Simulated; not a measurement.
# HfSiO4 (Hafnon, I4_1/amd): lattice thermal conductivity

Wanted: κ(T), lifetimes and mean free paths for HfSiO4 (Hafnon).

Main program and level: unnamed code; DFT LDA, scalar-relativistic, plane waves, PAW; PAW set soft_1.

## (1) The structure

Symmetry: I4_1/amd, No. 141, tetragonal system. Conventional cell: a = 6.572 Å, b = 6.572 Å, c = 5.963 Å, α = 90.00°, β = 90.00°, γ = 90.00°. Nearest to Hf lie 8 O at 2.11 to 2.26 Å. Nearest to Si lie 4 O at 1.62 Å. Nearest to O lie 1 Si at 1.62 Å and 2 Hf at 2.11 to 2.26 Å. Farther neighbours and most contacts between anions are not listed.

## (2) A first coarse run

A cheap single point shows whether the cell is a metal or an insulator and how far it is from rest; that sets the k-mesh and the occupations of what follows.

Contents of input.yaml:

```yaml
crystal:
  lattice:
    - [-3.28625, 3.28625, 2.9816]
    - [3.28625, -3.28625, 2.9816]
    - [3.28625, 3.28625, -2.9816]
  atoms:
    - { symbol: Hf, position: [0.75, 0.25, 0.5] }
    - { symbol: Hf, position: [0.0, 0.0, 0.0] }
    - { symbol: Si, position: [0.25, 0.75, 0.5] }
    - { symbol: Si, position: [0.5, 0.5, 0.0] }
    - { symbol: O, position: [0.1353, 0.3198, 0.8155] }
    - { symbol: O, position: [0.0698, 0.7543, 0.6845] }
    - { symbol: O, position: [0.5043, 0.3198, 0.1845] }
    - { symbol: O, position: [0.0698, 0.3853, 0.3155] }
    - { symbol: O, position: [0.6147, 0.9302, 0.6845] }
    - { symbol: O, position: [0.6802, 0.8647, 0.1845] }
    - { symbol: O, position: [0.2457, 0.9302, 0.3155] }
    - { symbol: O, position: [0.6802, 0.4957, 0.8155] }
kpoints:
  mp_grid: { grid: [4, 4, 4] }
hamiltonian:
  xc: lda
  pseudopotentials: { kind: paw, paw: { folder: soft_1 }, xc_functional: pbe }
scf:
  occupations: { method: gaussian, width: 0.1 }
  lower_state_search: "off"
output:
  forces: true
  stress: true
  eigenvalues: true
```

The run is started by

```bash
$ dft run input.yaml --threads 18 --pin off --max-ram 92160MiB --backend cuda --events-out ev --progress --plain --runs-dir out --max-vram 78GiB
```

Numbers of over 12 decimals in the logs are rounded to 6 here.

Log:

```text
Engine: dft, aarch64-unknown-linux-gnu
Pseudopotentials: kind: paw
Pseudopotential: Hf, paw, valence charge 26, recommended cutoff 420 eV (normal), soft_1/Hf.paw
Pseudopotential: Si, paw, valence charge 4, recommended cutoff 420 eV (normal), soft_1/Si.paw
Pseudopotential: O, paw, valence charge 6, recommended cutoff 420 eV (normal), soft_1/O.paw
Functional definition: SPW92
  exchange = slater_x
  correlation = pw_c
device memory: the entry about to start is reckoned to put 15.3 GiB on a device that reports 179.7 GiB free (of which the cap on the GPU budget leaves the run 78.0 GiB)
GPU FFT provider: cuFFT
GPU libraries: cuBLAS 13.8.1, cuFFT 12.4.0, cuSOLVER 12.3.2
GPU matrix products: emulated (plane waves: as basis.precision tells), large ones in fixed point in workspaces of 1.00 GiB
Crystal: 12 atoms, lattice volume = 128.798 Å³
Basis set: ecut = 420 eV, 2513 PW (Γ)
Bands: 66, of which v1, the nominal top of the filled ones, is band 54 counted from 1 (53 counted from 0)
Symmetry: 16 space group operations
Space group: I41/amd (ITA 141), of the structure as read, at distance tolerance 5.1e-5 Å
k-points: 13 of 64
Non-local potential: Hf, projectors of the file, l = 0: 3, l = 1: 2, l = 2: 2, l = 3: 3
Non-local potential: Si, projectors of the file, l = 0: 2, l = 1: 2, l = 2: 1
Non-local potential: O, projectors of the file, l = 0: 2, l = 1: 2, l = 2: 1
PAW form: soft (Blöchl's): semilocal exchange-correlation on the pseudo side does not see the compensation charge
PAW frozen core: Hf, regenerated for the run's functional, and the local potential with it (the file was generated under x = pbe(κ = 0.804, μ = 0.219515), c = pbe(β = 0.066725))
PAW frozen core: Si, regenerated for the run's functional, and the local potential with it (the file was generated under x = pbe(κ = 0.804, μ = 0.219515), c = pbe(β = 0.066725))
PAW frozen core: O, regenerated for the run's functional, and the local potential with it (the file was generated under x = pbe(κ = 0.804, μ = 0.219515), c = pbe(β = 0.066725))
PAW one-centre angular grid: Hf, 590 points (default); XC on 64 Gauss nodes
PAW one-centre angular grid: Si, 110 points (default); XC on 64 Gauss nodes
PAW one-centre angular grid: O, 110 points (default); XC on 64 Gauss nodes
Initial density: superposition of atomic densities (chi_scale 0.1, normalization cell, long waves kept (reshape's long-wave potential 0.03 eV rms))
Initial wavefunctions: pseudopotential atomic-orbital guess
GPU buffer pool allocated for 64000 grid points (all kernels)
GPU transforms: local potential and band sums: pruned to the plane-wave sphere, on 40×40×40
Functional: x = slater, c = lda
SCF iter   1: F=—  HF=-36641.924348 eV  |F-HF|=—  |Δ(HF+E_count)|=         —  Δρ=1.12e-1  dr2=2.50e1  ethr=3.10e-3  ⟨swp⟩=5.9  Hψ=3200  notcnv=0
preconditioner: auto → Resta (q_TF=auto, 2.649 Å⁻¹)  ε∞=4.9  [insulator: Δε(μ)=3.112 eV  Ē_g=15.880 eV  σ=0.100 eV  W_gap=1.00  n_scr=42 (ndim 8)  ℏωp=31.4 eV  f_vac=0.000  D(μ)=0.00/eV (n_scr^D=0)  ε∞_Penn≈4.9]
SCF iter   2: F=—  HF=-36636.025569 eV  |F-HF|=—  |Δ(HF+E_count)|=    5.90e0  Δρ=5.35e-2  dr2=6.50e0  ethr=3.10e-3  ⟨swp⟩=3.0  Hψ=1862  notcnv=0  defer=70
SCF iter   3: F=—  HF=-36634.145439 eV  |F-HF|=—  |Δ(HF+E_count)|=    1.88e0  Δρ=1.82e-2  dr2=7.38e-1  ethr=3.10e-3  ⟨swp⟩=3.2  Hψ=1516  notcnv=0  defer=69
SCF iter   4: F=—  HF=-36633.667710 eV  |F-HF|=—  |Δ(HF+E_count)|=   4.78e-1  Δρ=1.12e-2  dr2=1.30e-1  ethr=6.83e-4  ⟨swp⟩=3.2  Hψ=1768  notcnv=0  defer=66
SCF iter   5: F=—  HF=-36633.666259 eV  |F-HF|=—  |Δ(HF+E_count)|=   1.45e-3  Δρ=2.98e-3  dr2=8.80e-3  ethr=1.21e-4  ⟨swp⟩=2.5  Hψ=1674  notcnv=0  defer=57
SCF iter   6: F=—  HF=-36633.667017 eV  |F-HF|=—  |Δ(HF+E_count)|=   7.58e-4  Δρ=8.94e-4  dr2=8.09e-4  ethr=8.15e-6  ⟨swp⟩=2.0  Hψ=1503  notcnv=0  defer=18
automatic band count: iteration 6 solves 63 bands in place of 66: the levels show a gap, and the empty bands left out lie too high to hold charge; the band table lists the bands solved (type scf.n_extra_bands for more)
SCF iter   7: F=—  HF=-36633.666886 eV  |F-HF|=—  |Δ(HF+E_count)|=   1.31e-4  Δρ=2.85e-4  dr2=1.18e-4  ethr=7.49e-7  ⟨swp⟩=2.0  Hψ=1392  notcnv=0  defer=18
SCF iter   8: F=—  HF=-36633.666880 eV  |F-HF|=—  |Δ(HF+E_count)|=   6.22e-6  Δρ=4.53e-5  dr2=3.17e-6  ethr=1.09e-7  ⟨swp⟩=2.0  Hψ=1503  notcnv=0  defer=18
SCF iter   9: F=—  HF=-36633.667092 eV  |F-HF|=—  |Δ(HF+E_count)|=   2.12e-4  Δρ=8.75e-6  dr2=1.22e-7  ethr=2.93e-9  ⟨swp⟩=2.0  Hψ=1408  notcnv=0  defer=18
SCF iter  10: F=-36633.667092 eV  HF=-36633.667092 eV  |F-HF|=5.17e-10  |Δ(HF+E_count)|=   1.10e-8  Δρ=1.50e-6  dr2=3.36e-9  ethr=9.26e-11  ⟨swp⟩=9.5  Hψ=3513  notcnv=0
SCF 1 converged in 10 iterations: F = -36633.667092 eV  dr2 = 3.36e-9
  greatest PAW one-centre occupation: 0.999 electrons in one spin orbital (limit 2), on the Hf atom at site 1 (counted from 0), in its partial waves of l = 3
SCF converged after 10 iterations
Free energy (F): -36633.667092 eV
Harris-Foulkes:  -36633.667092 eV  (|F-HF|=5.17e-10)
Internal energy: -36633.667092 eV  (E = F + TS)
E sigma→0 (E₀):  -36633.667092 eV
Fermi energy:    11.713887 eV
--- Per-component energies (eV) ---
  E_band       = -310.406061
  E_kinetic    = 2253.266690
  E_local      = -18459.473406  (includes V_loc(G=0)·N_el)
  E_nonlocal   = 638.677720
  E_hartree    = 8547.370163
  E_xc         = -1205.770376
  E_vxc        = -1332.788449  (∫ρ·V_xc dr)
  E_paw        = -17102.191178  (= ΣΔE_a)
  E_vpaw       = -504.833498  (= ΣTr[D̂ρ^β])
  E_aug_tail   = 0.006735  (compensation charges beyond the density's cutoff)
  E_ewald      = -11311.411650
  E_core_change = 5.858209  (= ΣΔE_core)
  E_smearing   = -0.000000  (= −TS)
  E_closure    = -0.000000  (closes the sum)
  Σ components = -36633.667092   (vs F -36633.667092, Δ=0.00e0)
--- Forces (eV/Å), atoms counted from 1 ---
  atom   1  Hf     0.00000000     0.00000000     0.00000000
  atom   2  Hf    -0.00000000    -0.00000000    -0.00000000
  atom   3  Si    -0.00000000     0.00000000    -0.00000000
  atom   4  Si     0.00000000     0.00000000     0.00000000
  atom   5  O     -0.00000000    -0.19601082    -0.28036487
  atom   6  O      0.19601082    -0.00000000    -0.28036487
  atom   7  O     -0.00000000     0.19601082    -0.28036487
  atom   8  O     -0.19601082     0.00000000    -0.28036487
  atom   9  O      0.00000000     0.19601082     0.28036487
  atom  10  O      0.19601082     0.00000000     0.28036487
  atom  11  O      0.00000000    -0.19601082     0.28036487
  atom  12  O     -0.19601082     0.00000000     0.28036487
  max |Σ_I F_I| component: 5.55e-17 eV/Å
--- Stress (GPa, compression-positive) ---
       -4.662292       0.000000       0.000000
        0.000000      -4.662292      -0.000000
        0.000000       0.000000      -4.966383
  P = ⅓ Tr σ = -4.7637 GPa (-47.637 kbar)
--- Band table (eV; the first three rows and the last of 13) ---
  k-point 0: bands = [... 50 lower, 8.4996, 8.4996, 8.5223, 9.0750, 14.7470, 15.0253, 15.1474, 15.2305, ... 5 higher]
  k-point 1: bands = [... 50 lower, 8.2191, 8.3533, 8.5024, 8.8263, 14.5483, 14.6000, 15.1419, 15.2086, ... 5 higher]
  k-point 2: bands = [... 50 lower, 8.1456, 8.1456, 8.4752, 8.4752, 14.3554, 14.3554, 15.5038, 15.5038, ... 5 higher]
  k-point 12: bands = [... 50 lower, 7.9781, 7.9781, 8.1915, 8.1915, 15.2289, 15.2289, 15.6500, 15.6500, ... 5 higher]
```

The job ended after 1.1 s (1 × NVIDIA GB200 with 18 threads of Arm Neoverse V2, shared host; peak memory 1.1 GiB; 3.2 s of CPU time).

The column dr2 measures how far the density is from self-consistency, as an energy; F and HF (Harris–Foulkes) agree once it is small.

Numbers from this step:

- pressure: -4.764 GPa
- gap on the k-mesh: 5.280 eV
- volume per atom: 10.73 Å³/atom

Force by atom:

```
atom  x (eV/Å)  y (eV/Å)  z (eV/Å)   size
 Hf1     0.000     0.000     0.000  0.000
 Hf2     0.000     0.000     0.000  0.000
 Si3     0.000     0.000     0.000  0.000
 Si4     0.000     0.000     0.000  0.000
  O5     0.000    -0.196    -0.280  0.342
  O6     0.196     0.000    -0.280  0.342
  O7     0.000     0.196    -0.280  0.342
  O8    -0.196     0.000    -0.280  0.342
  O9     0.000     0.196     0.280  0.342
 O10     0.196     0.000     0.280  0.342
 O11     0.000    -0.196     0.280  0.342
 O12    -0.196     0.000     0.280  0.342
```

The start is under -4.8 GPa at this level and looks like an insulator or semiconductor on this mesh.

## (3) Relaxation

The vibrations must be taken about the equilibrium of this functional, not about the starting cell, so the structure is relaxed.

Edit input.yaml of step 2 so:

```diff
@@ -19,3 +19,3 @@
 kpoints:
-  mp_grid: { grid: [4, 4, 4] }
+  mp_grid: { grid: [6, 6, 6] }
 hamiltonian:
@@ -24,3 +24,3 @@
 scf:
-  occupations: { method: gaussian, width: 0.1 }
+  occupations: { method: gaussian, width: 0.02 }
   lower_state_search: "off"
@@ -30 +30,6 @@
   eigenvalues: true
+relax:
+  adjacent_minimum: "off"
+  f_tol: 0.005
+  max_steps: 80
+  cell: { stress_tol: 0.05 }
```

Log:

```text
[...]
Crystal: 12 atoms, lattice volume = 128.798 Å³
Basis set: ecut = 420 eV, 2513 PW (Γ)
Bands: 66, of which v1, the nominal top of the filled ones, is band 54 counted from 1 (53 counted from 0)
Symmetry: 16 space group operations
[...]
k-points: 30 of 216
[...]
SCF iter   1: F=—  HF=-36641.924709 eV  |F-HF|=—  |Δ(HF+E_count)|=         —  Δρ=1.12e-1  dr2=2.50e1  ethr=3.10e-3  ⟨swp⟩=6.1  Hψ=7463  notcnv=0
[...]
SCF iter   2: F=—  HF=-36636.026236 eV  |F-HF|=—  |Δ(HF+E_count)|=    5.90e0  Δρ=5.35e-2  dr2=6.50e0  ethr=3.10e-3  ⟨swp⟩=3.0  Hψ=4260  notcnv=0  defer=180
[...]
SCF iter  10: F=-36633.667046 eV  HF=-36633.667046 eV  |F-HF|=3.93e-10  |Δ(HF+E_count)|=   1.09e-8  Δρ=1.51e-6  dr2=3.10e-9  ethr=9.26e-11  ⟨swp⟩=12.5  Hψ=9542  notcnv=0
SCF 1 converged in 10 iterations: F = -36633.667046 eV  dr2 = 3.10e-9
[...]
relax step   1: F+E_penalty+E_count = -36633.66704565 eV  Δ(F+E_penalty+E_count) = +0.000e0 eV  max|allowed force component| = 2.804e-1 eV/Å  Δτ_max = 0.0000 Å  P = -4.764 GPa  Ω = 128.798 Å³  (10 SCF iters, dr2 threshold 1.00e-7 eV, accepted)
[...]
Crystal: 12 atoms, lattice volume = 125.474 Å³
Basis set: ecut = 420 eV, 2441 PW (Γ)
[...]
iter 1 solved again at ethr=4.53e-5 eV; its pass at ethr=3.10e-3 eV (dr2=4.89e-2 eV) is discarded
[...]
SCF iter   2: F=—  HF=-36633.733945 eV  |F-HF|=—  |Δ(HF+E_count)|=   1.32e-2  Δρ=2.06e-3  dr2=1.12e-2  ethr=4.53e-5  ⟨swp⟩=2.9  Hψ=3165  notcnv=0
[...]
SCF 2 converged in 7 iterations: F = -36633.729181 eV  dr2 = 2.31e-7
[...]
relax step   6: F+E_penalty+E_count = -36633.73359657 eV  Δ(F+E_penalty+E_count) = -6.524e-5 eV  max|allowed force component| = 4.976e-3 eV/Å  Δτ_max = 0.0004 Å  P = +0.026 GPa  Ω = 126.108 Å³  energy of the carried Pulay correction = +1.135e-2 eV  (4 SCF iters, dr2 threshold 4.11e-8 eV, accepted)
[...]
relax step   7: F+E_penalty+E_count = -36633.72344140 eV  Δ(F+E_penalty+E_count) = +1.016e-2 eV  max|allowed force component| = 5.104e-3 eV/Å  Δτ_max = 0.0000 Å  P = -0.114 GPa  Ω = 126.108 Å³  stress off target by 1.22e-1 GPa  SCF on the basis re-selected at this cell (its energy is not comparable with the rows above)  (6 SCF iters)
[...]
relax step   8: F+E_penalty+E_count = -36633.72370889 eV  Δ(F+E_penalty+E_count) = -2.675e-4 eV  max|allowed force component| = 1.917e-4 eV/Å  Δτ_max = 0.0002 Å  P = -0.002 GPa  Ω = 126.051 Å³  energy of the carried Pulay correction = +2.421e-4 eV  (5 SCF iters, dr2 threshold 3.75e-8 eV, accepted)
[...]
relax step   9: F+E_penalty+E_count = -36633.72357651 eV  Δ(F+E_penalty+E_count) = +1.324e-4 eV  max|allowed force component| = 2.181e-4 eV/Å  Δτ_max = 0.0000 Å  P = -0.003 GPa  Ω = 126.051 Å³  stress off target by 3.80e-3 GPa  SCF on the basis re-selected at this cell (its energy is not comparable with the rows above)  (6 SCF iters)
[...]
atom   4  Si     0.00000000    -0.00000000     0.00000000
  atom   5  O     -0.00000000     0.00002225     0.00021807
  atom   6  O     -0.00002225     0.00000000     0.00021807
  atom   7  O     -0.00000000    -0.00002225     0.00021807
  atom   8  O      0.00002225    -0.00000000     0.00021807
  atom   9  O      0.00000000    -0.00002225    -0.00021807
  atom  10  O     -0.00002225     0.00000000    -0.00021807
  atom  11  O      0.00000000     0.00002225    -0.00021807
  atom  12  O      0.00002225     0.00000000    -0.00021807
  max |Σ_I F_I| component: 2.39e-18 eV/Å
--- Stress (GPa, compression-positive) ---
       -0.003127       0.000000       0.000000
        0.000000      -0.003127      -0.000000
        0.000000      -0.000000      -0.003801
  P = ⅓ Tr σ = -0.0034 GPa (-0.034 kbar)
--- Band table (eV; the first three rows and the last of 30) ---
  k-point 0: bands = [... 50 lower, 8.8203, 8.8434, 8.8434, 9.3802, 15.2282, 15.5544, 15.5735, 15.7260, ... 5 higher]
  k-point 1: bands = [... 50 lower, 8.6127, 8.7185, 8.8413, 9.2576, 15.1119, 15.2773, 15.6056, 15.6985, ... 5 higher]
  k-point 2: bands = [... 50 lower, 8.4868, 8.6182, 8.7656, 8.9716, 14.9149, 14.9178, 15.6995, 15.7527, ... 5 higher]
  k-point 29: bands = [... 50 lower, 8.2756, 8.2756, 8.5324, 8.5324, 15.7544, 15.7544, 16.1267, 16.1267, ... 5 higher]
--- Relaxed structure (7 steps of the walk, 7 accepted, 2 SCFs on fresh bases) ---
  F+E_penalty+E_count = -36633.72357651 eV   max|allowed force component| = 2.181e-4 eV/Å   (the final SCF, on the basis selected at the relaxed cell)
  cell:  # Å, volume = 126.0508 Å³
    - [-3.261965, 3.261965, 2.961604]
    - [3.261965, -3.261965, 2.961604]
    - [3.261965, 3.261965, -2.961604]
  atoms:
    - { symbol: Hf, position: [0.75, 0.25, 0.500000] }
    - { symbol: Hf, position: [0, 0, 0] }
    - { symbol: Si, position: [0.25, 0.75, 0.500000] }
    - { symbol: Si, position: [0.500000, 0.500000, 0] }
    - { symbol: O, position: [0.133001, 0.318057, 0.814943] }
    - { symbol: O, position: [0.068057, 0.753114, 0.685057] }
    - { symbol: O, position: [0.503114, 0.318057, 0.185057] }
    - { symbol: O, position: [0.068057, 0.383001, 0.314943] }
    - { symbol: O, position: [0.616999, 0.931943, 0.685057] }
    - { symbol: O, position: [0.681943, 0.866999, 0.185057] }
    - { symbol: O, position: [0.246886, 0.931943, 0.314943] }
    - { symbol: O, position: [0.681943, 0.496886, 0.814943] }
```

Run time: 8.4 s. Hardware: 1 × NVIDIA GB200 with 18 threads; peak memory 1.2 GiB.

The steps of the relaxation:

```csv
step,energy less that of the first step (eV),largest force component (eV/Å),pressure (GPa),volume (Å³)
1,0.0000,0.2804,-4.76,128.80
2,-0.0621,0.1693,1.12,125.47
3,-0.0660,0.0293,-0.16,126.18
4,-0.0664,0.0125,-0.04,126.13
5,-0.0665,0.0195,0.06,126.11
6,-0.0666,0.0050,0.03,126.11
7,-0.0564,0.0051,-0.11,126.11
8,-0.0567,0.0002,0.00,126.05
9,-0.0565,0.0002,0.00,126.05
```

The log counts 2 steps on a newly chosen plane-wave basis, not all of them marked here; energy and pressure can jump at such steps.

The run keeps the 16 symmetry operations that it works with, so distortions that break them were not tested.

```
conventional cell, symmetrised  before  after  change
                         a (Å)   6.572  6.524  -0.7 %
                         b (Å)   6.572  6.524  -0.7 %
                         c (Å)   5.963  5.923  -0.7 %
              volume (Å³/atom)   10.73  10.50  -2.1 %
```

The atoms that moved most (Å, as changes of fractional coordinates times the final cell):

```
atom      dx      dy      dz  length
 O10   0.004   0.000   0.010   0.011
  O9   0.000   0.004   0.010   0.011
 O11   0.000  -0.004   0.010   0.011
 O12  -0.004   0.000   0.010   0.011
  O7   0.000   0.004  -0.010   0.011
  O8  -0.004   0.000  -0.010   0.011
  O5   0.000  -0.004  -0.010   0.011
  O6   0.004   0.000  -0.010   0.011
```

This step gave:

* pressure: -0.003352 GPa
* gap on the k-mesh: 5.424 eV
* volume per atom: 10.50 Å³/atom

The relaxation ends with a largest force component of 2.2e-4 eV/Å and a pressure of 0.00 GPa.

## (4) Relaxing to small residual forces and stress

The relaxation is repeated with tighter thresholds on force and stress, since phonons are sensitive to what is left; a change of mesh or smearing in the input moves the cell too.

Contents of input.yaml:

```yaml
crystal:
  lattice:
    - [-3.2619649915, 3.2619649915, 2.9616037083]
    - [3.2619649915, -3.2619649915, 2.9616037083]
    - [3.2619649915, 3.2619649915, -2.9616037083]
  atoms:
    - { symbol: Hf, position: [0.75, 0.25, 0.5] }
    - { symbol: Hf, position: [0.0, 0.0, 0.0] }
    - { symbol: Si, position: [0.25, 0.75, 0.5] }
    - { symbol: Si, position: [0.5, 0.5, 0.0] }
    - { symbol: O, position: [0.1330008516, 0.3180574533, 0.8149433983] }
    - { symbol: O, position: [0.0680574533, 0.7531140549, 0.6850566017] }
    - { symbol: O, position: [0.5031140549, 0.3180574533, 0.1850566017] }
    - { symbol: O, position: [0.0680574533, 0.3830008516, 0.3149433983] }
    - { symbol: O, position: [0.6169991484, 0.9319425467, 0.6850566017] }
    - { symbol: O, position: [0.6819425467, 0.8669991484, 0.1850566017] }
    - { symbol: O, position: [0.2468859451, 0.9319425467, 0.3149433983] }
    - { symbol: O, position: [0.6819425467, 0.4968859451, 0.8149433983] }
kpoints:
  mp_grid: { grid: [6, 6, 6] }
hamiltonian:
  xc: lda
  pseudopotentials: { kind: paw, paw: { folder: soft_1 }, xc_functional: pbe }
scf:
  occupations: { method: fixed }
  lower_state_search: "off"
output:
  forces: true
  stress: true
  eigenvalues: true
relax:
  adjacent_minimum: "off"
  f_tol: 0.001
  max_steps: 60
  cell: { stress_tol: 0.01 }
```

Log:

```text
[...]
Crystal: 12 atoms, lattice volume = 126.051 Å³
Basis set: ecut = 420 eV, 2441 PW (Γ)
Bands: 66, of which v1, the nominal top of the filled ones, is band 54 counted from 1 (53 counted from 0)
Symmetry: 16 space group operations
[...]
k-points: 30 of 216
[...]
- { symbol: Si, position: [0.5, 0.5, 0.0] }
    - { symbol: O, position: [0.133001, 0.318057, 0.814943] }
    - { symbol: O, position: [0.068057, 0.753114, 0.685056601675] }
    - { symbol: O, position: [0.503114, 0.318057, 0.185057] }
    - { symbol: O, position: [0.068057, 0.383001, 0.314943398325] }
    - { symbol: O, position: [0.616999, 0.931942546725, 0.685056601675] }
    - { symbol: O, position: [0.681943, 0.866999, 0.185057] }
    - { symbol: O, position: [0.246886, 0.931942546725, 0.314943] }
    - { symbol: O, position: [0.681942546725, 0.496886, 0.814943] }
[key lines of the parts left out:]
SCF converged after 6 iterations
P = ⅓ Tr σ = -0.0034 GPa (-0.034 kbar)
```

It took 2.4 s on 1 × NVIDIA GB200 with 18 threads; peak memory 1.2 GiB.

Little changed from the start: no atom moved by 0.005 Å and no cell edge by 0.1 %.

Numbers from this step:

| Item | Value |
| --- | --- |
| pressure | -0.003353 GPa |

The residual pressure is -0.0034 GPa, small enough for phonons.

(Continued in part 2 of 4.)

[Logs are printed without paths, hosts, clocks, repeated set-up lines and the standing remarks that a program may print on its own settings, such as how far it seeks lower states.]

[Hosts, paths, dates, database ids (printed as entryN), source tags and the programs' standing remarks are cut or masked in the printed files.]

[A step with changed settings may run another functional than the one named; its input shows which.]
